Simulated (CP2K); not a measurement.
**NEXAFS of maleic anhydride from linear-response TDDFT**

Wanted: line positions and strengths at the C K edge of maleic anhydride.

Main program and level: CP2K 2026.2; linear-response TDDFT with core-valence separation, all-electron GAPW.

**1. The structure**

Bond lengths: O1–C2 1.216 Å, C2–O3 1.348 Å, O3–C4 1.348 Å, C4–O5 1.216 Å, C4–C6 1.455 Å, C2–C7 1.455 Å, C6–C7 1.326 Å, C6–H8 1.075 Å, C7–H9 1.075 Å. Angles: O1–C2–O3 127.0°, O1–C2–C7 125.0°, O3–C2–C7 108.0°, C2–O3–C4 109.1°, O3–C4–O5 127.0°, O3–C4–C6 108.0°, O5–C4–C6 125.0°, C4–C6–C7 107.4°, C4–C6–H8 123.7°, C7–C6–H8 128.9°, C2–C7–C6 107.4°, C2–C7–H9 123.7°, C6–C7–H9 128.9°.

**2. Relaxing the start structure**

The start structure is a rough guess, built from the bonding pattern.

run.inp reads:

```
&GLOBAL
  PROJECT mol
  RUN_TYPE GEO_OPT
  PRINT_LEVEL LOW
  PREFERRED_DIAG_LIBRARY SCALAPACK
&END GLOBAL
&MOTION
  &GEO_OPT
    OPTIMIZER BFGS
    MAX_ITER 60
    MAX_FORCE 6.0E-4
    MAX_DR 6.0E-3
    RMS_DR 3.0E-3
  &END GEO_OPT
&END MOTION
&FORCE_EVAL
  &DFT
    BASIS_SET_FILE_NAME BASIS_MOLOPT_UZH
    POTENTIAL_FILE_NAME POTENTIAL_UZH
    CHARGE 0
    &MGRID
      CUTOFF 320
      REL_CUTOFF 40
    &END MGRID
    &SCF
      EPS_SCF 1.0E-6
      MAX_SCF 60
    &END SCF
    &XC
      &XC_FUNCTIONAL PBE
      &END XC_FUNCTIONAL
    &END XC
  &END DFT
  &SUBSYS
    &CELL
      ABC 12 12 12
      PERIODIC XYZ
    &END CELL
    &TOPOLOGY
      &CENTER_COORDINATES
      &END CENTER_COORDINATES
    &END TOPOLOGY
    &COORD
      O     2.442800    0.305400    0.195300
      C     1.229400    0.286800    0.122300
      O     0.392800    1.334400    0.263300
      C    -0.877500    0.908700    0.113600
      O    -1.886800    1.583500    0.177400
      C    -0.845300   -0.522800   -0.142800
      C     0.426900   -0.898400   -0.137600
      H    -1.725400   -1.119700   -0.301000
      H     0.843000   -1.877900   -0.290400
    &END COORD
    &KIND O
      BASIS_SET TZV2P-MOLOPT-PBE-GTH-q6
      POTENTIAL GTH-PBE-q6
    &END KIND
    &KIND C
      BASIS_SET TZV2P-MOLOPT-PBE-GTH-q4
      POTENTIAL GTH-PBE-q4
    &END KIND
    &KIND H
      BASIS_SET TZV2P-MOLOPT-PBE-GTH-q1
      POTENTIAL GTH-PBE-q1
    &END KIND
  &END SUBSYS
&END FORCE_EVAL
```

The run is started by

```
$ OMP_NUM_THREADS=4 cp2k.psmp -i run.inp -o run.out
```

Numbers of over 12 decimals in the logs are rounded to 6 here.

What it wrote:

```text
 [... set-up and first SCF ...]
    22 DIIS/Diag.  0.44E-06    1.2     0.00000031       -71.9834365999 -1.31E-12
  *** SCF run converged in    22 steps ***
  Electronic density on regular grids:        -35.9999999657        0.0000000343
  Core density on regular grids:               35.9999999982       -0.0000000018
  Total charge density on r-space grids:        0.0000000325
  Total charge density g-space grids:           0.0000000325
  Overlap energy of the core charge distribution:               2.92262e-06
[...]
Total charge density on r-space grids:        0.0000001019
  Total charge density g-space grids:           0.0000001019
  Overlap energy of the core charge distribution:               2.53294e-06
  Self energy of the core charge distribution:               -180.764476
  Core Hamiltonian energy:                                     52.967918
  Hartree energy:                                              73.874078
  Exchange-correlation energy:                                -18.071141
  Total energy:                                               -71.993619
 ENERGY| Total FORCE_EVAL ( QS ) energy [hartree]            -71.993619
```

The job ended after 5 min (4 threads of Arm Neoverse N1, shared host; peak memory 1.1 GiB; 13 min of CPU time).

The optimisation converged. Bond lengths (Å): O1–C2 1.207, C2–O3 1.417, C2–C7 1.486, O3–C4 1.420, C4–O5 1.207, C4–C6 1.487, C6–C7 1.340, C–H 1.086.

**3. C K edge, PBEh(45%), aug-cc-pVDZ**

One atom of each bonding pattern is excited: C2 (bonded to C and 2 O), counted 2 times and C6 (bonded to 2 C and H), counted 2 times.

run.inp reads:

```
&GLOBAL
  PROJECT mol
  RUN_TYPE ENERGY
  PRINT_LEVEL LOW
  PREFERRED_DIAG_LIBRARY SCALAPACK
&END GLOBAL
&FORCE_EVAL
  &DFT
    BASIS_SET_FILE_NAME EMSL_BASIS_SETS
    POTENTIAL_FILE_NAME POTENTIAL
    AUTO_BASIS RI_XAS MEDIUM
    CHARGE 0
    &MGRID
      CUTOFF 300
      REL_CUTOFF 50
      NGRIDS 5
    &END MGRID
    &QS
      METHOD GAPW
    &END QS
    &POISSON
      PERIODIC NONE
      PSOLVER WAVELET
    &END POISSON
    &SCF
      SCF_GUESS ATOMIC
      EPS_SCF 1.0E-07
      MAX_SCF 60
    &END SCF
    &XC
      &XC_FUNCTIONAL
        &HYB_GGA_XC_PBEH
          _BETA 0.45
        &END HYB_GGA_XC_PBEH
      &END XC_FUNCTIONAL
      &HF
        FRACTION 0.45
        &MEMORY
          MAX_MEMORY 6000
        &END MEMORY
      &END HF
    &END XC
    &XAS_TDP
      &DONOR_STATES
        DEFINE_EXCITED BY_INDEX
        ATOM_LIST 2 6
        STATE_TYPES 1s 1s
        N_SEARCH 7
        LOCALIZE
      &END DONOR_STATES
      TAMM_DANCOFF T
      N_EXCITED 30
      GRID C 150 200
      &KERNEL
        RI_REGION 3
        &XC_FUNCTIONAL
          &HYB_GGA_XC_PBEH
            _BETA 0.45
          &END HYB_GGA_XC_PBEH
        &END XC_FUNCTIONAL
        &EXACT_EXCHANGE
          FRACTION 0.45
        &END EXACT_EXCHANGE
      &END KERNEL
    &END XAS_TDP
    &LOCALIZE
    &END LOCALIZE
  &END DFT
  &SUBSYS
    &CELL
      ABC 13 13 13
      PERIODIC NONE
    &END CELL
    &TOPOLOGY
      &CENTER_COORDINATES
      &END CENTER_COORDINATES
    &END TOPOLOGY
    &COORD
      O     2.472128    0.321985    0.198534
      C     1.269748    0.250444    0.119402
      O     0.423285    1.375241    0.284035
      C    -0.911846    0.920329    0.119714
      O    -1.868291    1.653120    0.198919
      C    -0.866480   -0.541496   -0.150527
      C     0.414342   -0.934341   -0.150755
      H    -1.769798   -1.123202   -0.309661
      H     0.836912   -1.922079   -0.309661
    &END COORD
    &KIND O
      BASIS_SET aug-cc-pVDZ
      POTENTIAL ALL
    &END KIND
    &KIND C
      BASIS_SET aug-cc-pVDZ
      POTENTIAL ALL
    &END KIND
    &KIND H
      BASIS_SET aug-cc-pVDZ
      POTENTIAL ALL
    &END KIND
  &END SUBSYS
&END FORCE_EVAL
```

What it wrote:

```text
[banner, memory and clock lines left out]
 [... set-up lines ...]
 [... banner ...]
 TOTAL NUMBERS AND MAXIMUM NUMBERS
  Total number of            - Atomic kinds:                                   3
                             - Atoms:                                          9
                             - Shell sets:                                    66
                             - Shells:                                        73
                             - Primitive Cartesian functions:                133
                             - Cartesian basis functions:                    193
                             - Spherical basis functions:                    179
  Maximum angular momentum of the orbital basis functions:                     2
 SCF PARAMETERS         Density guess:                                    ATOMIC
                        max_scf:                                              60
                        max_scf_history:                                       0
                        max_diis:                                              4
                        eps_scf:                                        1.00E-07
                        eps_scf_history:                                0.00E+00
                        eps_diis:                                       1.00E-01
                        eps_eigval:                                     1.00E-05
                        level_shift [a.u.]:                             0.000000
                        Mixing method:                           DIRECT_P_MIXING
                        No outer SCF
 Extrapolation method: initial_guess
 Number of electrons:                                                         50
 Number of occupied orbitals:                                                 25
 Number of molecular orbitals:                                                25
 Number of orbital functions:                                                179
 Number of independent orbital functions:                                    179
 SCF WAVEFUNCTION OPTIMIZATION
  Step     Update method      Time    Convergence         Total energy    Change
     1 P_Mix/Diag. 0.40E+00   11.5     1.02827920      -380.7572897324 -3.81E+02
     2 P_Mix/Diag. 0.40E+00    2.9     0.56524717      -379.8103238299  9.47E-01
     3 P_Mix/Diag. 0.40E+00    2.8     0.29621140      -379.3795546194  4.31E-01
     4 P_Mix/Diag. 0.40E+00    2.8     0.15746514      -379.1723120054  2.07E-01
     5 P_Mix/Diag. 0.40E+00    2.8     0.08743233      -379.0670005275  1.05E-01
     6 DIIS/Diag.  0.51E-02    2.8     0.07563058      -379.0109021870  5.61E-02
     7 DIIS/Diag.  0.19E-02    2.8     0.00166857      -378.9374404468  7.35E-02
     8 DIIS/Diag.  0.97E-03    2.8     0.00212799      -378.9374478348 -7.39E-06
     9 DIIS/Diag.  0.11E-02    2.9     0.00094744      -378.9374488800 -1.05E-06
    10 DIIS/Diag.  0.29E-03    2.8     0.00037250      -378.9374495884 -7.08E-07
    11 DIIS/Diag.  0.57E-04    2.7     0.00004046      -378.9374497013 -1.13E-07
    12 DIIS/Diag.  0.25E-04    3.0     0.00001201      -378.9374497046 -3.34E-09
    13 DIIS/Diag.  0.20E-04    2.9     0.00000689      -378.9374497047 -1.20E-10
    14 DIIS/Diag.  0.19E-05    2.9     0.00000164      -378.9374497049 -1.61E-10
    15 DIIS/Diag.  0.79E-06    2.9     0.00000046      -378.9374497049 -2.79E-12
    16 DIIS/Diag.  0.37E-06    2.9     0.00000031      -378.9374497049 -5.68E-13
    17 DIIS/Diag.  0.21E-06    2.8     0.00000011      -378.9374497049  1.14E-13
    18 DIIS/Diag.  0.85E-07    2.8     0.00000002      -378.9374497049  0.00E+00
  *** SCF run converged in    18 steps ***
  Electronic density on regular grids:        -37.0510819857       12.9489180143
  Core density on regular grids:               50.0000000000        0.0000000000
  Hard and soft densities (Lebedev):         -238.1265804733     -225.1776617177
  Total Rho_soft + Rho1_hard - Rho1_soft      -50.0000007413
  Total charge density (r-space):              -0.0000007413
  Total Rho_soft + Rho0_soft (g-space):        -0.0000008286
  Overlap energy of the core charge distribution:               1.04097e-05
  Self energy of the core charge distribution:               -338.002295
  Core Hamiltonian energy:                                    -48.219437
  Hartree energy:                                             112.326353
  Exchange-correlation energy:                                -11.065486
  Hartree-Fock Exchange energy:                               -20.708762
  GAPW| Exc from hard and soft atomic rho1:                   -15.929243
  GAPW| local Eh = 1 center integrals:                        -57.338590
  Total energy:                                              -378.937450
  !===========================================================================!
  !                              XAS TDP                                      !
  !    Starting TDDFPT driven X-rays absorption spectroscopy calculations     !
  !===========================================================================!
  # Create and initialize the XAS_TDP environment
 LOCALIZE| The spread relative to a set of orbitals is computed
 LOCALIZE| Orbitals to be localized: Those with index between          1 and        7
 LOCALIZE| Spread defined by the Berry phase operator
 LOCALIZE| Optimal unitary transformation generated by Jacobi algorithm
  XAS_TDP| Reference calculation: Restricted Closed-Shell Kohn-Sham
  XAS_TDP| Tamm-Dancoff Approximation (TDA): On
  XAS_TDP| Transition Dipole Representation: VELOCITY
  XAS_TDP| EPS_PGF_XAS: 1.0E-05 (= EPS_PGF_ORB)
  XAS_TDP| EPS_FILTER: 1.0E-10
  XAS_TDP| Radial Grid(s) Info: Kind,  na,  nr
                                   C, 150, 200
  XAS_TDP| RI Region's Radius:  3.00 Ang
  XAS_TDP| XC Kernel Functional(s) used for the kernel:
 [... set-up lines ...]
  XAS_TDP| Exact Exchange Kernel: Yes
  EXACT_EXCHANGE| Scale: 0.450
  EXACT_EXCHANGE| Potential : Coulomb
  EXACT_EXCHANGE| EPS_SCREENING: 1.0E-08
  XAS_TDP| Overlap matrix occupation:  1.00
  # Localizing core orbitals for better identification
    Spread Functional     sum_in -w_i ln(|z_in|^2)    sum_in w_i(1-|z_in|^2)
                          sum_in w_i(1-|z_in|^2)/n
    Initial Spread (Berry) :                 3.7593390506        3.6156841274
                                             0.5165263039
    Localization by iterative Jacobi rotation
    Localization  for spin   1 converged in      3 iterations
    Spread Functional     sum_in -w_i ln(|z_in|^2)    sum_in w_i(1-|z_in|^2)
                          sum_in w_i(1-|z_in|^2)/n
    Total Spread (Berry) :                   0.5540641014        0.5535485945
                                             0.0790783706
  # Diagonalize localized MOs wrt the KS matrix in the subspace of each excited
    atom for better donor state identification.
  # Assign the relevant subset of the    7  lowest energy MOs to excited atoms
                    Associated    Associated        Distance to   MO spread (Ang^2)
  Spin  MO index    atom index     atom kind    MO center (Ang)   -w_i ln(|z_ij|^2)
     1         5             2             C          9.065E-05           2.754E-02
     1         6             6             C          2.994E-05           2.757E-02
  # Integrating the xc kernel on the atomic grids ...
      Excited atom, natoms in RI_REGION:
                 2                    7
                 6                    8
  # Computing the RI 3-center Coulomb integrals ...
  # Computing the RI 3-center Exchange integrals for batch    1(/   1) of 2 atoms of kind: C
  # Start of calculations for donor state of type 1s for atom   2 of kind C
    The following localized MO(s) have been associated with the donor state(s)
    based on the overlap with the components of a minimal STO basis:
                                             Spin   MO index     overlap(sum)
                                                1          5          0.99836
    The next best overlap for spin 1 is 0.00000 for MO with index    1
    Mulliken population analysis retricted to the associated MO(s) yields:
                                                  Spin  MO index     charge
                                                     1         5      0.999
    Calculations done:
    First singlet XAS excitation energy (eV):                283.021571
  # Start of calculations for donor state of type 1s for atom   6 of kind C
    The following localized MO(s) have been associated with the donor state(s)
    based on the overlap with the components of a minimal STO basis:
                                             Spin   MO index     overlap(sum)
                                                1          6          0.98346
    The next best overlap for spin 1 is 0.00000 for MO with index    1
    Mulliken population analysis retricted to the associated MO(s) yields:
                                                  Spin  MO index     charge
                                                     1         6      0.982
    Calculations done:
    First singlet XAS excitation energy (eV):                280.377573
  !===========================================================================!
  !     End of TDDFPT driven X-rays absorption spectroscopy calculations      !
  !===========================================================================!
 ENERGY| Total FORCE_EVAL ( QS ) energy [hartree]           -378.937450
```

It took 73 s on 4 threads; peak memory 2 GiB; 3.3 min of CPU time.

179 basis functions. The leading line of an atom is its first one with 35 % of the strongest within 2.5 eV of its lowest line over the strength cut. The first lines with a strength over 0.0015, states within 0.01 eV together:

| atom | energy (eV) | states | strength, one atom |
| --- | --- | --- | --- |
| C2 (bonded to C and 2 O), 2 alike | 283.02 | 1 | 0.0559 |
|  | 286.93 | 1 | 0.0245 |
|  | 288.67 | 1 | 0.0122 |
|  | 289.74 | 2 | 0.0048 |
|  | 290.01 | 1 | 0.0069 |
|  | 290.11 | 1 | 0.0273 |
|  | 290.69 | 1 | 0.0250 |
| C6 (bonded to 2 C and H), 2 alike | 280.38 | 1 | 0.0435 |
|  | 285.27 | 1 | 0.0148 |
|  | 285.64 | 1 | 0.0119 |
|  | 286.59 | 1 | 0.0114 |
|  | 286.74 | 1 | 0.0032 |
|  | 287.31 | 1 | 0.0033 |
|  | 287.58 | 1 | 0.0057 |

On this uncorrected scale the thresholds (GW2X ionisation energy less its shift, from the run below) lie at C2 290.9 and C6 288.1 eV; lines above them are discretised continuum.

Broadened with Gaussians of full width 0.5 eV, alike atoms added (oscillator strength per eV; rows of zeros left out):

| E (eV) | sum | C2 | C6 |
| --- | --- | --- | --- |
| 279.75 | 0.002 | 0.000 | 0.002 |
| 280.00 | 0.034 | 0.000 | 0.034 |
| 280.25 | 0.136 | 0.000 | 0.136 |
| 280.50 | 0.138 | 0.000 | 0.138 |
| 280.75 | 0.036 | 0.000 | 0.036 |
| 281.00 | 0.002 | 0.000 | 0.002 |
| 282.50 | 0.011 | 0.011 | 0.000 |
| 282.75 | 0.093 | 0.093 | 0.000 |
| 283.00 | 0.208 | 0.208 | 0.000 |
| 283.25 | 0.118 | 0.118 | 0.000 |
| 283.50 | 0.017 | 0.017 | 0.000 |
| 283.75 | 0.001 | 0.001 | 0.000 |
| 284.75 | 0.003 | 0.000 | 0.003 |
| 285.00 | 0.026 | 0.000 | 0.026 |
| 285.25 | 0.064 | 0.000 | 0.064 |
| 285.50 | 0.067 | 0.000 | 0.067 |
| 285.75 | 0.043 | 0.000 | 0.043 |
| 286.00 | 0.012 | 0.000 | 0.012 |
| 286.25 | 0.014 | 0.001 | 0.014 |
| 286.50 | 0.057 | 0.012 | 0.045 |
| 286.75 | 0.108 | 0.064 | 0.044 |
| 287.00 | 0.104 | 0.087 | 0.018 |
| 287.25 | 0.050 | 0.030 | 0.020 |
| 287.50 | 0.032 | 0.003 | 0.029 |
| 287.75 | 0.027 | 0.000 | 0.027 |
| 288.00 | 0.035 | 0.000 | 0.034 |
| 288.25 | 0.037 | 0.007 | 0.031 |
| 288.50 | 0.055 | 0.033 | 0.022 |
| 288.75 | 0.073 | 0.042 | 0.031 |
| 289.00 | 0.082 | 0.014 | 0.069 |
| 289.25 | 0.067 | 0.002 | 0.065 |
| 289.50 | 0.034 | 0.013 | 0.021 |
| 289.75 | 0.071 | 0.055 | 0.015 |
| 290.00 | 0.144 | 0.125 | 0.018 |
| 290.25 | 0.125 | 0.108 | 0.017 |
| 290.50 | 0.097 | 0.085 | 0.012 |
| 290.75 | 0.100 | 0.092 | 0.008 |
| 291.00 | 0.040 | 0.036 | 0.004 |
| 291.25 | 0.014 | 0.011 | 0.003 |
| 291.50 | 0.019 | 0.009 | 0.010 |
| 291.75 | 0.035 | 0.018 | 0.016 |
| 292.00 | 0.046 | 0.037 | 0.009 |
| 292.25 | 0.041 | 0.034 | 0.006 |
| 292.50 | 0.031 | 0.020 | 0.011 |
| 292.75 | 0.033 | 0.017 | 0.016 |
| 293.00 | 0.061 | 0.046 | 0.015 |
| 293.25 | 0.078 | 0.058 | 0.020 |

[end of part 1 of 2]

[Banner, clock and machine lines of the logs are left out without a mark of their own.]

[Logs are printed without paths, hosts, clocks, repeated set-up lines and the standing remarks that a program may print on its own settings, such as how far it seeks lower states.]

[Hosts, paths, dates, database ids (printed as entryN), source tags and the programs' standing remarks are cut or masked in the printed files.]
